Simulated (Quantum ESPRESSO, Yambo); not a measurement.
An input for Yambo 5.3.0 (ZrS2 (1T monolayer)):

```
HF_and_locXC
gw0
dyson
ppa
em1d
rim_cut
rim_w
RandQpts= 3000000
RandGvec= 100 RL
CUTGeo= "slab z"
RandGvecW= 9 RL
EXXRLvcs= 58 Ry
VXCRLvcs= 232 Ry
Chimod= "HARTREE"
% BndsRnXp
 1 | 100 |
%
NGsBlkXp= 8 Ry
% LongDrXp
 1 | 1 | 0 |
%
% GbndRnge
 1 | 100 |
%
DysSolver= "n"
ExtendOut
PPAPntXp= 27.21138 eV
% QPkrange
 1 | 7 | 5 | 17 |
%
GfnQPdb= "E < ./gw1/ndb.QP"
```

```sh
OMP_NUM_THREADS=1 mpirun -n 4 yambo -F gw2.in -J gw2,gw1_W -C gw2 > gw2.log
```

The stored states that it reads are on a 6×6×1 mesh. The cell holds 3 atoms: 1 Zr and 2 S. Its edges and angles: a = 3.686 Å, b = 3.686 Å, c = 16.000 Å, α = 90.0°, β = 90.0°, γ = 120.0°. Vacuum lies along c.

How long will it take on 4 MPI ranks of Intel Xeon Platinum 8375C at 2.90GHz (Ice Lake), shared host, and how much memory?

It took 21 min; on shared hardware allow 10 min to 42 min. Peak host memory was 2.4 GiB.

The screening grows as filled bands × empty bands × pairs of k points, times the square of the screening basis for the matrix.

[Paths, hosts, dates, memory and timing lines, banners, echoed tables and standing remarks are left out of the program output.]

[Logs are printed without paths, hosts, clocks, repeated set-up lines and the standing remarks that a program may print on its own settings, such as how far it seeks lower states.]

[Runs of the session that timed out or met a known fault of the program may be left out.]

[Hosts, paths, dates, database ids (printed as entryN), source tags and the programs' standing remarks are cut or masked in the printed files.]

[This study's Quantum ESPRESSO runs used version 7.5.]
